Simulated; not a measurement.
# 5-layer 1T-ZnBr2 (AA) in a perpendicular field, part 2 of 3

Aim: how the 5-layer 1T-ZnBr2 (AA) screens a field along its normal, and what the field does to its bands. A positive field points along +c.

Plane-wave DFT, PBE-D3(BJ), built-in PAW.

So far, gap on the k-mesh (eV): step 2 (relaxation) 3.25.

## (3) Atoms held, field 0, start network

A sawtooth potential applies the field, turning back in the middle of the vacuum. With the dipole correction the typed value is the field outside the slab. The induced dipole is small, so the SCF threshold is tight.

The cell differs from the one that the last finished run ended in (c 84.833 → 45.876 Å).

Input file input.yaml:

```yaml
crystal:
  lattice:
    - [3.7438461054, 0.0, 0.0]
    - [-1.8719230527, 3.2422658351, 0.0]
    - [0.0, 0.0, 45.8761974121]
  atoms:
    - { symbol: Br, position: [0.6666666667, 0.3333333333, 0.1961801655] }
    - { symbol: Zn, position: [0.0, 0.0, 0.2287060681] }
    - { symbol: Br, position: [0.3333333333, 0.6666666667, 0.2611164494] }
    - { symbol: Br, position: [0.6666666667, 0.3333333333, 0.3319990776] }
    - { symbol: Zn, position: [0.0, 0.0, 0.3643955021] }
    - { symbol: Br, position: [0.3333333333, 0.6666666667, 0.3968030687] }
    - { symbol: Br, position: [0.6666666667, 0.3333333333, 0.4675970665] }
    - { symbol: Zn, position: [0.0, 0.0, 0.5] }
    - { symbol: Br, position: [0.3333333333, 0.6666666667, 0.5324029335] }
    - { symbol: Br, position: [0.6666666667, 0.3333333333, 0.6031969313] }
    - { symbol: Zn, position: [0.0, 0.0, 0.6356044979] }
    - { symbol: Br, position: [0.3333333333, 0.6666666667, 0.6680009224] }
    - { symbol: Br, position: [0.6666666667, 0.3333333333, 0.7388835506] }
    - { symbol: Zn, position: [0.0, 0.0, 0.7712939319] }
    - { symbol: Br, position: [0.3333333333, 0.6666666667, 0.8038198345] }
kpoints:
  mp_grid: { grid: [18, 18, 1] }
  band_path:
    path: [[0, 0, 0], [0.5, 0, 0], [0.33333333, 0.33333333, 0], [0, 0, 0]]
    npoints: 16
hamiltonian:
  xc: pbe
  dispersion: d3bj
scf:
  occupations: { method: fermi_dirac, width: 0.02585 }
  convergence: { dr2_threshold: 1.0e-10 }
efield:
  axis: 3
  dipole_correction: true
  ramp_position: 0.97
  ramp_width: 0.06
  amplitude: 0
output:
  dos: { projected: true, e_range: [-6, 5] }
  write_potential: true
  write_density: true
  volumetric_format: npy
  elf: true
```

Started as:

```bash
dft run input.yaml --threads 4 --pin off --max-ram 16384MiB --backend cpu --events-out ev --progress --plain --runs-dir out
```

Numbers of over 12 decimals in the logs are rounded to 6 here.

Output:

```text
[...]
Crystal: 15 atoms, lattice volume = 556.870 Å³
Basis set: ecut = 420 eV, 10917 PW (Γ)
Bands: 80, of which v1, the nominal top of the filled ones, is band 65 counted from 1 (64 counted from 0)
Symmetry: 6 space group operations
k-points: 37 of 324 (time reversal used)
[...]
SCF iter   1: F=—  HF=-44442.951316 eV  |F-HF|=—  |Δ(HF+E_count)|=         —  Δρ=7.59e-4  dr2=4.67e-3  ethr=1.77e-3  p=-0.000 e·Å  D=-5.52e-14 V/Å  ΔV_dip=0.00 eV  dr2_dipole=6.73e-8  V_vac-E_F(+/−)=5.35/5.35 eV  ⟨swp⟩=12.0  Hψ=16890  notcnv=0  defer=64
efield: sawtooth ramp at fractional position 0.9700 (set: `efield.ramp_position`, or a place that a band, a saddle search or an elastic batch's reference lends), width 0.0600; the density the first Hamiltonian is built on has a dipole p = -0.000 e·Å; the dipole correction subtracts the counter field D = -5.52e-14 V/Å, which shifts the + side's vacuum level by +0.00 eV against the − side's; the planar-averaged density in the ramp window peaks in size at 6.7e-6 e/Å³
[...]
SCF iter   2: F=—  HF=-44442.960975 eV  |F-HF|=—  |Δ(HF+E_count)|=   9.66e-3  Δρ=4.23e-4  dr2=1.64e-3  ethr=3.59e-6  p=-0.000 e·Å  D=-3.10e-5 V/Å  ΔV_dip=0.00 eV  dr2_dipole=4.48e-8  V_vac-E_F(+/−)=5.34/5.34 eV  ⟨swp⟩=3.0  Hψ=7317  notcnv=0  defer=361
[...]
SCF iter  11: F=-44442.961285 eV  HF=-44442.961285 eV  |F-HF|=1.46e-10  |Δ(HF+E_count)|=  2.18e-11  Δρ=6.11e-8  dr2=1.98e-11  ethr=1.00e-12  p=0.000 e·Å  D=7.12e-8 V/Å  ΔV_dip=-0.00 eV  dr2_dipole=5.25e-13  V_vac-E_F(+/−)=5.29/5.29 eV  ⟨swp⟩=16.6  Hψ=15474  notcnv=0
SCF 1 converged in 11 iterations: F = -44442.961285 eV  dr2 = 1.98e-11
[...]
NSCF: frozen V_eff on 49 k-points
efield: sawtooth ramp at fractional position 0.9700 (kept from the solve that this one continues, or follows in the run), width 0.0600; the density the first Hamiltonian is built on has a dipole p = 0.000 e·Å; the dipole correction subtracts the counter field D = 7.12e-8 V/Å, which shifts the + side's vacuum level by -0.00 eV against the − side's; the planar-averaged density in the ramp window peaks in size at 1.0e-6 e/Å³
[...]
SCF converged after 11 iterations
Free energy (F): -44442.961285 eV
[...]
Internal energy: -44442.961285 eV  (E = F + TS)
E sigma→0 (E₀):  -44442.961285 eV
Fermi energy:    1.916656 eV
Dipole field:    D = -0.000001 V/Å  (p = -0.000002 e·Å, saw-weighted, corrected)
Work function:   Φ+ = 5.2931 eV   Φ− = 5.2931 eV
Levels:          The Fermi level and band energies are counted from a zero that moves with the ramp; work functions are not
[...]
--- Band table (eV; the first three rows and the last of 37) ---
  k-point 0: bands = [... 61 lower, 0.2092, 0.2092, 0.2184, 0.2184, 3.4922, 3.6881, 3.9739, 4.2789, ... 11 higher]
  k-point 1: bands = [... 61 lower, 0.1711, 0.2015, 0.2232, 0.2338, 3.6559, 3.8319, 4.0911, 4.3687, ... 11 higher]
  k-point 2: bands = [... 61 lower, 0.1753, 0.2104, 0.2368, 0.2510, 4.0411, 4.1683, 4.3577, 4.5595, ... 11 higher]
  k-point 36: bands = [... 61 lower, -0.2486, -0.2486, -0.1343, -0.1343, 4.2028, 4.3228, 4.4883, 4.6564, ... 11 higher]
```

It took 3.5 min on 4 threads of Arm Neoverse N1, shared host; peak memory 2.5 GiB.

The column dr2 measures how far the density is from self-consistency, as an energy; F and HF (Harris–Foulkes) agree once it is small.

This step gave:

* gap on the k-mesh: 3.241 eV
* dipole along the normal: -1.58e-6 e·Å
* gap along the path: 3.240 eV
* smallest direct gap along the path: 3.274 eV
* ionisation energy, upper face: 6.958 eV
* electron affinity, upper face: 3.718 eV
* gap, the smaller of path and mesh: 3.240 eV

The electron's electrostatic potential energy less the Fermi level oscillates, so the rows of the table below give means over windows of 6.16 Å about each position, cut where the curve ends. Its maxima inside the range that stand out by 2 % of the span (Å: eV): 10.5: -5.61, 13.6: 1.07, 16.8: -5.66, 19.8: 1.04, 22.9: -5.65, 26.1: 1.04, 29.1: -5.66, 32.3: 1.07, 35.4: -5.61. Its minima: 9.9: -5.91, 11.2: -5.94, 16.1: -5.96, 17.3: -5.96, 22.2: -5.94, 23.7: -5.94, 28.5: -5.96, 29.8: -5.96, 34.7: -5.94, 36.0: -5.91.

Running mean over a fixed 2.7 Å (it still follows the layers) of the planar mean; the ramp of the sawtooth is left out. Table of electron's electrostatic potential energy less the Fermi level by z; means over each step:

z (Å), electron's electrostatic potential energy less the Fermi level (eV) and a bar from the least value:
```
     6.66       2.37 ##############################
    12.82      -3.13 
    18.98      -3.14 
    25.14      -3.14 
    31.30      -3.14 
    37.46      -0.76 #############
```

The density of states has structure finer than the step of the table below, so its rows give means over 0.25 eV, whole bins alone (the curve runs from -6 to 3.57 eV). Peaks (eV: height): -5.780: 32.9, -5.500: 21.3, -5.450: 23.6, -3.160: 19.9, -2.200: 35.1, -2.000: 46.5, 2.410: 16.0.

Table of density of states by energy, zero at the Fermi level of the run, which the smearing sets inside the gap; means over each step:

energy (eV), density of states (states/eV a cell) and a bar:
```
    -5.75       20.8 ###################
    -5.50       13.7 ############
    -5.25        5.4 #####
    -5.00        6.1 #####
    -4.75        9.2 ########
    -4.50        8.3 #######
    -4.25        7.1 ######
    -4.00        9.1 ########
    -3.75       13.2 ############
    -3.50       15.7 ##############
    -3.25       18.2 ################
    -3.00       11.6 ##########
    -2.75       11.3 ##########
    -2.50       15.9 ##############
    -2.25       25.5 #######################
    -2.00       33.5 ##############################
    -1.75       13.4 ############
    -1.50        0.0 
    -1.25        0.0 
    -1.00        0.0 
    -0.75        0.0 
    -0.50        0.0 
    -0.25        0.0 
     0.00        0.0 
     0.25        0.0 
     0.50        0.0 
     0.75        0.0 
     1.00        0.0 
     1.25        0.0 
     1.50        0.0 
     1.75        1.5 #
     2.00        5.2 #####
     2.25        8.8 ########
     2.50       12.6 ###########
     2.75       11.7 ###########
     3.00        0.4 
     3.25        0.0
```

Projected DOS per atom over height of the atomic layer and energy from the Fermi level. Layers: Br Zn Br Br Zn Br Br Zn Br Br Zn Br Br Zn Br from below.

Ten even steps from '0' (0.00 states/eV) to '9' (2.52 states/eV), each cell a mean:
```
000000000000000
020020020020020
151141141141151
020020020020020
000000000000000
000000000000000
000000000000000
000000000000000
000000000000000
000000000000000
000000000000000
000000000000000
809909909909908
909708808807909
403404404404304
605606505606506
505505505505505
203303303303302
303303303303303
202202202202202
222212212212222
343343343343343
```
Columns: height of the atomic layer (Å) from 9 to 36.9 (not evenly spaced); rows upwards: energy from the Fermi level (eV) from -5.96 to 3.49.

Electronic bands along the path, in eV, zero at the Fermi level of the run, which the smearing sets inside the gap:

| point | band 62 | band 63 | band 64 | band 65 | band 66 | band 67 | band 68 | band 69 |
| --- | --- | --- | --- | --- | --- | --- | --- | --- |
| Γ | -1.71 | -1.71 | -1.70 | -1.70 | 1.58 | 1.77 | 2.06 | 2.36 |
| halfway | -1.83 | -1.78 | -1.74 | -1.71 | 2.44 | 2.53 | 2.64 | 2.75 |
| M | -1.98 | -1.92 | -1.87 | -1.84 | 1.72 | 1.73 | 1.78 | 1.86 |
| halfway | -2.17 | -2.10 | -2.02 | -2.00 | 2.24 | 2.27 | 2.30 | 2.33 |
| K | -2.17 | -2.17 | -2.05 | -2.05 | 2.29 | 2.41 | 2.57 | 2.74 |
| halfway | -2.04 | -1.93 | -1.87 | -1.84 | 2.75 | 2.77 | 2.80 | 2.82 |
| Γ | -1.71 | -1.71 | -1.70 | -1.70 | 1.58 | 1.77 | 2.06 | 2.36 |

Valence density in the ca plane at fractional y = 0.000, with atoms of Zn within 0.2 Å of it. It is the smooth field of the valence electrons, not physical close to the nuclei.

Values in e/Å³, 6 rows by 16 columns, each cell a mean:
```
 0  0  0  0  0  0  0  0  4  4  0  0  0  0  1  7
 0  0  0  0  0  0  0  0  0  0  0  0  0  0  0  0
 0  0  0  0  0  0  0  0  0  0  0  0  0  0  0  0
 0  0  0  0  0  0  0  0  0  0  0  0  0  0  0  0
 0  0  0  0  0  0  0  0  0  0  0  0  0  0  0  1
 0  0  0  0  0  0  0  0  7  8  0  0  0  0  2 14
```
Columns run along c (16.0 Å, from fractional 0.04 to 0.39 of the cell), rows up along a (3.7 Å). Atoms in or near the plane, at fractional coordinates: Zn at (0.23, 0.00), Zn at (0.36, 0.00).

ELF in the ca plane at fractional y = 0.000, with atoms of Zn within 0.2 Å of it. It is the smooth field of the valence electrons, not physical close to the nuclei.

Ten even steps from '0' (0.00) to '9' (0.80), each cell a mean:
```
00000000000000000000111000111000000000110001
00000000000000000012221111112210000112211111
00000000000000001246653111246653001356642112
00000000000000013579986311479985102689973113
00000000000000014789997311589996102799984114
00000000000000013689997311589996102799974114
00000000000000002467875211368874101578752112
00000000000000000123432111124431000234421111
00000000000000000000111100111100000001111001
00000000000000000000011000011000000000110000
```
Columns run along c (16.0 Å, from fractional 0.04 to 0.39 of the cell), rows up along a (3.7 Å). Atoms in or near the plane, at fractional coordinates: Zn at (0.23, 0.00), Zn at (0.36, 0.00).

Electrostatic potential energy in the ca plane at fractional y = 0.000, with atoms of Zn within 0.2 Å of it. With pseudopotentials it is smooth inside the atoms' cores, unlike the true potential.

Ten even steps from '0' (-33 eV) to '9' (7 eV), each cell a mean:
```
99999999999999999999985000178999999999851001
99999999999999999999987412589999999999874224
99999999999999999999988777889999999999888778
99999999999999999998888988888899999998888889
99999999999999999998888999988889999988889999
99999999999999999998888999988889999988889999
99999999999999999999888888888899999998888888
99999999999999999999998645789999999999986446
99999999999999999999986100379999999999862002
99999999999999999999984000168999999999850000
```
Columns run along c (16.0 Å, from fractional 0.04 to 0.39 of the cell; values clipped at the 3rd and 97th percentile), rows up along a (3.7 Å). Atoms in or near the plane, at fractional coordinates: Zn at (0.23, 0.00), Zn at (0.36, 0.00).

The gap is 3.24 eV, with the valence edge 6.96 eV and the conduction edge 3.72 eV under the upper vacuum level.

## (4) Atoms held, field 0.1 V/Å

input.yaml, as its differences from that of step 3:

```diff
@@ -37,5 +37,4 @@
   ramp_width: 0.06
-  amplitude: 0
+  amplitude: 0.1
 output:
-  dos: { projected: true, e_range: [-6, 5] }
   write_potential: true
@@ -43,2 +42 @@
   volumetric_format: npy
-  elf: true
```

Output:

```text
[...]
Crystal: 15 atoms, lattice volume = 556.870 Å³
Basis set: ecut = 420 eV, 10917 PW (Γ)
Bands: 80, of which v1, the nominal top of the filled ones, is band 65 counted from 1 (64 counted from 0)
Symmetry: 6 space group operations
k-points: 37 of 324 (time reversal used)
[...]
k-point 0: bands = [... 61 lower, 0.3452, 0.3452, 0.5303, 0.5303, 3.3498, 3.6972, 3.9918, 4.2926, ... 11 higher]
  k-point 1: bands = [... 61 lower, 0.2480, 0.3551, 0.4334, 0.5422, 3.5042, 3.8378, 4.1107, 4.3856, ... 11 higher]
  k-point 2: bands = [... 61 lower, 0.1975, 0.1984, 0.3631, 0.5516, 3.8618, 4.1572, 4.3793, 4.5910, ... 11 higher]
  k-point 36: bands = [... 61 lower, -0.2292, -0.2062, 0.0242, 0.0530, 4.0382, 4.2874, 4.4865, 4.6892, ... 11 higher]
[key lines of the parts left out:]
SCF converged after 13 iterations
Free energy (F): -44442.968966 eV
Fermi energy:    1.972293 eV
Dipole field:    D = 0.049918 V/Å  (p = 0.153620 e·Å, saw-weighted, corrected)
```

Wall time 3.7 min (4 threads); peak memory 2.4 GiB; 15 min of CPU time.

The dipole is 0.154 e·Å, and the gap 2.798 eV.

## (5) Single point, field -0.1 V/Å

input.yaml, as its differences from that of step 4:

```diff
@@ -37,3 +37,3 @@
   ramp_width: 0.06
-  amplitude: 0.1
+  amplitude: -0.1
 output:
```

Output:

```text
[...]
Crystal: 15 atoms, lattice volume = 556.870 Å³
Basis set: ecut = 420 eV, 10917 PW (Γ)
Bands: 80, of which v1, the nominal top of the filled ones, is band 65 counted from 1 (64 counted from 0)
Symmetry: 6 space group operations
k-points: 37 of 324 (time reversal used)
[...]
k-point 0: bands = [... 61 lower, 0.3452, 0.3452, 0.5303, 0.5303, 3.3498, 3.6972, 3.9918, 4.2926, ... 11 higher]
  k-point 1: bands = [... 61 lower, 0.2480, 0.3551, 0.4334, 0.5422, 3.5042, 3.8378, 4.1107, 4.3856, ... 11 higher]
  k-point 2: bands = [... 61 lower, 0.1975, 0.1984, 0.3631, 0.5516, 3.8618, 4.1572, 4.3793, 4.5910, ... 11 higher]
  k-point 36: bands = [... 61 lower, -0.2292, -0.2062, 0.0242, 0.0530, 4.0382, 4.2874, 4.4865, 4.6892, ... 11 higher]
[key lines of the parts left out:]
SCF converged after 13 iterations
Free energy (F): -44442.968966 eV
Fermi energy:    1.972293 eV
Dipole field:    D = -0.049918 V/Å  (p = -0.153621 e·Å, saw-weighted, corrected)
```

It took 3.7 min on 4 threads; peak memory 2.4 GiB; 15 min of CPU time.

The dipole is -0.154 e·Å, and the gap 2.798 eV.

## (6) Single point, field 0.2 V/Å

input.yaml, as its differences from that of step 5:

```diff
@@ -37,3 +37,3 @@
   ramp_width: 0.06
-  amplitude: -0.1
+  amplitude: 0.2
 output:
```

Output:

```text
[...]
Crystal: 15 atoms, lattice volume = 556.870 Å³
Basis set: ecut = 420 eV, 10917 PW (Γ)
Bands: 80, of which v1, the nominal top of the filled ones, is band 65 counted from 1 (64 counted from 0)
Symmetry: 6 space group operations
k-points: 37 of 324 (time reversal used)
[...]
k-point 0: bands = [... 61 lower, 0.5773, 0.5773, 0.8650, 0.8650, 3.0886, 3.6199, 4.0144, 4.3821, ... 11 higher]
  k-point 1: bands = [... 61 lower, 0.4800, 0.5425, 0.7661, 0.8755, 3.2351, 3.7492, 4.1314, 4.4864, ... 11 higher]
  k-point 2: bands = [... 61 lower, 0.3544, 0.5043, 0.5319, 0.8826, 3.5725, 4.0359, 4.3899, 4.7239, ... 11 higher]
  k-point 36: bands = [... 61 lower, -0.1031, -0.0638, 0.2966, 0.3476, 3.7581, 4.1478, 4.4852, 4.8246, ... 11 higher]
[key lines of the parts left out:]
SCF converged after 14 iterations
Free energy (F): -44442.992011 eV
Fermi energy:    1.981573 eV
Dipole field:    D = 0.099854 V/Å  (p = 0.307295 e·Å, saw-weighted, corrected)
```

Elapsed: 3.7 min, on 4 threads; peak memory 2.4 GiB; 15 min of CPU time.

The dipole is 0.307 e·Å, and the gap 2.161 eV.

(Continued in part 3 of 3.)

[Logs are printed without paths, hosts, clocks, repeated set-up lines and the standing remarks that a program may print on its own settings, such as how far it seeks lower states.]

[Hosts, paths, dates, database ids (printed as entryN), source tags and the programs' standing remarks are cut or masked in the printed files.]

[Maps of the electrostatic potential energy from the program leave out the sawtooth potential of an applied field or a dipole correction, so their vacuum need not be flat; planar profiles and work functions include it.]

[The density of states shown here was stored with 400 of the rows of the run's finer table, so its peaks can read low, often by over a quarter, or be missed, and its means over a window can be off by a tenth or more.]
